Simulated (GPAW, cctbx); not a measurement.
# How far are the atoms of LiCu5 from free atoms?

Aim: compute the bonding part of the density of LiCu5, find which reflections carry it, and see how it biases an ordinary refinement.

The cell comes from substitution in a known structure type and wasn't matched to any measured phase. All numbers below are calculated.

### 1. Relax the structure

The density hangs on the geometry, so cell and atoms are relaxed first, with the symmetry held. The cutoff is set higher than for the density because stress converges slowly with plane waves.

Settings: GPAW 26.7.0, PBE, 670 eV, 5×5×5 k-points, Fermi–Dirac width 0.1 eV, BFGS to 0.03 eV/Å.

```text
cell
1.0
     0.000000000    0.000000000    3.512000000
     4.529000000    0.000000000    0.000000000
    -2.264500000    3.922229054    0.000000000
Cu Li
5 1
Direct
0.000000000 0.666666667 0.333333333
0.000000000 0.333333333 0.666666667
0.500000000 0.000000000 0.500000000
0.500000000 0.500000000 0.500000000
0.500000000 0.500000000 0.000000000
0.000000000 0.000000000 0.000000000
```

```console
$ OMP_NUM_THREADS=1 mpirun -n 4 gpaw python run.py > gpaw.log
```

```text
BFGS:    0      -16.507387        5.908770
BFGS:    1      -17.262250        5.133856
BFGS:    2      -18.348125        3.884378
BFGS:    3      -19.145603        2.789272
...
BFGS:   11      -20.205942        0.064766
BFGS:   12      -20.205343        0.036789
BFGS:   13      -20.204516        0.010843
cell  4.1123 4.8610 4.8610  120.00 90.00 90.00
volume 84.152 A^3, largest force 0.000 eV/A, largest stress 0.12 GPa
```

The cell moved far, while the k-mesh and basis were chosen for the start, so the final shape may be somewhat biased.

After 13 steps the volume has changed by +34.9 % and the energy by -3.697 eV; the largest stress left is 0.12 GPa. It took 79 s on 4 cores of Intel(R) Xeon(R) 6975P-C (Granite Rapids) (shared host), peak memory 1 GiB.

Relaxed structure: P6/mmm (no. 191), a = 4.8610 Å, b = 4.8610 Å, c = 4.1123 Å, α = 90.00°, β = 90.00°, γ = 120.00°.

```csv
atom,mult.,x,y,z
Cu1,2,2/3,1/3,0
Cu2,3,0,1/2,1/2
Li1,1,0,0,0
```

### 2. Density and charge transfer

X-rays see the whole electron density, so the PAW density is rebuilt with its core regions. Subtracting spherical free atoms from the same code cancels the cores and leaves the deformation density Δρ, the part due to bonding.

Settings: PBE, 550 eV, 6×6×6 k-points, Fermi–Dirac width 0.1 eV; primitive cell of 6 atoms.

```console
$ OMP_NUM_THREADS=1 mpirun -n 4 gpaw python run.py > gpaw.log
```

```text
|iter:   1|       0s |  -25.753598 | +0.17 |       |
|iter:   2|       1s |  -23.198904 | -1.59 | -0.84 |
|iter:   3|       2s |  -20.260685 | -0.83 | -0.96 |
...
|iter:   9|       7s |  -20.149849c| -5.96 | -3.81 |
|iter:  10|       7s |  -20.149844c| -6.77 | -3.90 |
|iter:  11|       8s |  -20.149843c| -7.74c| -4.42c|
```

```text
grid (48, 54, 54)  electrons 148.000  moved by bonding 1.194 e
deformation density beyond 0.5 A of the nuclei: max 0.074, min -0.175 e/A^3
atom        x       y       z   Voronoi charge  moment
Cu1    0.0000  0.6667  0.3333     -0.001       0.00
Cu2    0.0000  0.3333  0.6667     -0.001       0.00
Cu3    0.5000  0.0000  0.5000     -0.001       0.00
Cu4    0.5000  0.5000  0.5000     -0.001       0.00
Cu5    0.5000  0.5000  0.0000     -0.001       0.00
Li6    0.0000  0.0000  0.0000      0.004       0.00
mean inner potential of superposed free atoms 17.772 V
total magnetic moment 0.000 muB
```

Deformation density in a plane through the shortest contact of the Cu atom at the origin, in 0.01 e/Å³ (clipped at ±99); x from -1.6 to 4.0 Å, y from 2.4 down to -2.4 Å:

```text
 -1  -1  -1   0   0   0  -6   .   .  -6   0   0   0  -1  -1  -1
 -1  -1  -1   0   0  -1  -6   .   .  -6  -1   0   0  -1  -1  -1
 -1  -1  -1   0   1   1  -4 -15 -15  -4   1   1   0  -1  -1  -1
  0   0   0   0   1   4   5   2   2   5   4   1   0   0   0   0
  0   1   1  -1  -3  -1   4   7   7   4  -1  -3  -1   1   1   0
  0   3   1  -6   . -17  -4   6   6  -4 -17   .  -6   1   3   0
 -2   5  -1 -19   .   .  -9   4   4  -9   .   . -19  -1   5  -2
  2   7   2 -10   .  -7  -3   3   3  -3  -7   . -10   2   7   2
  6   7   6   2  -3  -2   0   1   1   0  -2  -3   2   6   7   6
  3   1   3   4   3   1   0   0   0   0   1   3   4   3   1   3
 -9 -14 -10   0   1   0   0  -1  -1   0   0   1   0 -10 -14  -9
  .   .   .  -3   0   0  -1  -1  -1  -1   0   0  -3   .   .   .
-16   . -18  -3   0   0   0  -1  -1   0   0   0  -3 -18   . -16
```

Atoms in or within 0.15 Å of the plane: Cu (0.0, 0.0), Cu (3.6, -2.1), Cu (1.2, 2.1), Cu (-1.2, -2.1), Cu (2.4, 0.0) Å. Dots mark points within about 0.45 Å of a nucleus; large values next to them are atomic features.

Hardly any net charge crosses the Voronoi midplanes, which need not mean no transfer: free-atom tails already reach into the neighbours' cells. Along the shortest contact from the Cu atom at the map's origin, Cu–Cu at 2.43 Å, Δρ is +0.05 e/Å³ at the midpoint: little piles up between the atoms, as is usual in a metallic crystal, which this run finds. At the midpoints of other shortest contacts it is +0.01 (Cu–Li, 2.81 Å) e/Å³. Point values carry grid noise of about 0.01 e/Å³. The run needed 11 iterations, 15 s.

### 3. From the density to structure factors

The Fourier components of Δρ, added to those of the free atoms, give the static X-ray structure factors; the Mott–Bethe relation turns them into the Fourier components V of the potential that fast electrons feel.

```text
static structure factors of the conventional cell: F in electrons, V (Mott-Bethe) in volts
   h  k  l      d  |F| table  |F| free   |F| DFT   change   |V| free  |V| DFT  change %
   1  0  0  4.2097    50.852    50.741    50.676   -0.065     4.111    4.174      1.5
   0  0  1  4.1123    24.311    24.255    24.148   -0.107     1.607    1.706      6.1
   1  0  1  2.9417     1.828     1.824     1.881    0.057     0.554    0.528     -4.8
   1  1  0  2.4305    25.057    24.899    24.798   -0.100     2.285    2.317      1.4
   2  0  0  2.1049    45.966    45.627    45.239   -0.389     3.710    3.803      2.5
   1  1  1  2.0924    67.961    67.457    66.882   -0.575     5.376    5.513      2.5
   0  0  2  2.0562   111.383   110.546   109.638   -0.907     8.625    8.834      2.4
   2  0  1  1.8737    82.723    82.090    81.454   -0.636     5.911    6.032      2.1
   1  0  2  1.8476    40.299    39.991    39.682   -0.309     2.791    2.848      2.1
   2  1  0  1.5911    37.256    37.017    36.808   -0.209     2.480    2.509      1.2
   1  1  2  1.5698    20.685    20.556    20.461   -0.095     1.536    1.549      0.8
   2  1  1  1.4839     1.424     1.414     1.390   -0.024     0.190    0.193      1.5
   2  0  2  1.4708    38.359    38.153    37.987   -0.166     2.692    2.712      0.7
   3  0  0  1.4032    19.293    19.201    19.164   -0.037     1.373    1.377      0.3
```

The largest X-ray change is -0.91 e on 002, 0.8 % of |F|. For electrons V goes as (Z − F)/g², so a change of F counts against Z − F, which is small at low angle and wherever the atoms' terms cancel: |V| of 001 moves by +6.1 % (1.61 to 1.71 V) against -0.4 % in |F|. The tabulated Hartree–Fock atoms differ from the free DFT atoms by up to 0.84 e, so the choice of reference atom matters too.

### 4. How cheap can the run be?

Cutoff and k-mesh: one is changed at a time, to find what the result needs.

| run | ΔF 002 (e) | ΔF 201 (e) | ΔF 111 (e) | q(Cu) (e) | moved (e) | time |
| --- | --- | --- | --- | --- | --- | --- |
| 550 eV 6×6×6 | -0.907 | -0.636 | -0.575 | -0.001 | 1.194 | 15 s |
| 250 eV 6×6×6 | -0.917 | -0.645 | -0.580 | 0.000 | 1.244 | 7.5 s |
| 350 eV 6×6×6 | -0.922 | -0.646 | -0.583 | -0.001 | 1.262 | 9.9 s |
| 750 eV 6×6×6 | -0.905 | -0.635 | -0.573 | 0.000 | 1.181 | 22 s |
| 550 eV 2×2×2 | -0.979 | -0.594 | -0.567 | 0.000 | 1.184 | 8.4 s |
| 550 eV 3×3×3 | -0.975 | -0.618 | -0.563 | -0.002 | 1.192 | 9.3 s |

Within 0.02 e of the base on all three: 250 eV 6×6×6, 350 eV 6×6×6 and 750 eV 6×6×6. The largest error, 0.072 e, comes with 550 eV 2×2×2. Times are from shared hosts.

### 5. Refining ordinary atoms against data with bonding

Routine crystallography fits spherical atoms. To see the bias, intensities are simulated from tabulated atoms plus the DFT change ΔF, so that bonding alone can misfit (2824 reflections of the full sphere, merged to the counts below, to 0.5 Å, 1.5 % proportional noise plus counting noise, assumed isotropic U as listed, Δρ smeared by the mean U) and refined with cctbx over different ranges.

```
                    range  data      R1  GooF  U Cu1 (true 0.0055)  U Cu2 (true 0.0055)  U Li1 (true 0.0095)  largest shift (Å)  Δρ max, min (e/Å³)
                 all data   177  0.0038  1.02               0.0054               0.0054               0.0099             0.0000         0.29, -0.21
 low resolution, d > 0.84    45  0.0028  0.86               0.0050               0.0052               0.0089             0.0000         0.08, -0.11
     high order, d < 0.75   113  0.0044  0.99               0.0055               0.0055               0.0097             0.0000         0.16, -0.21
occupancies free, d > 0.7    73  0.0032  0.95               0.0053               0.0053               0.0098             0.0000         0.15, -0.11
```

With all data GooF is 1.02, so at this noise the bonding hardly shows; the top residual peak lies 1.40 Å from Cu and 1.40 Å from Cu, between them. U of Cu1 is off by -9 % at low resolution and by +0 % from high-order data, where mostly the cores scatter (GooF 0.99). Symmetry fixes every coordinate, so the shifts are zero by construction. With Cu1 held at 1 and the scale free, the other occupancies refine to Cu2 0.998(0.001) and Li1 0.996(0.020), within three s.u. of full.

### 6. Answer

Bonding moves 1.19 e in the primitive cell of LiCu5 and changes the structure factors of the conventional cell in the table above by at most 0.91 e (002, 0.8 %), and among reflections above 2 % of the strongest by up to 0.9 % (200). The shortest bond, Cu–Cu, has Δρ = +0.05 e/Å³ at its midpoint, with no localised bond charge. Within 0.02 e of the base on all three: 250 eV 6×6×6, 350 eV 6×6×6 and 750 eV 6×6×6. The largest error, 0.072 e, comes with 550 eV 2×2×2. With all data GooF is 1.02, so at this noise the bonding hardly shows. Limits: static density, frozen cores, no spin–orbit coupling.

[Outputs are excerpts: Python notices, other lines and further rows are left out; steps that failed or that the build refused (PBEsol, TPSS) are not shown.]

[Logs are printed without paths, hosts, clocks, repeated set-up lines and the standing remarks that a program may print on its own settings, such as how far it seeks lower states.]
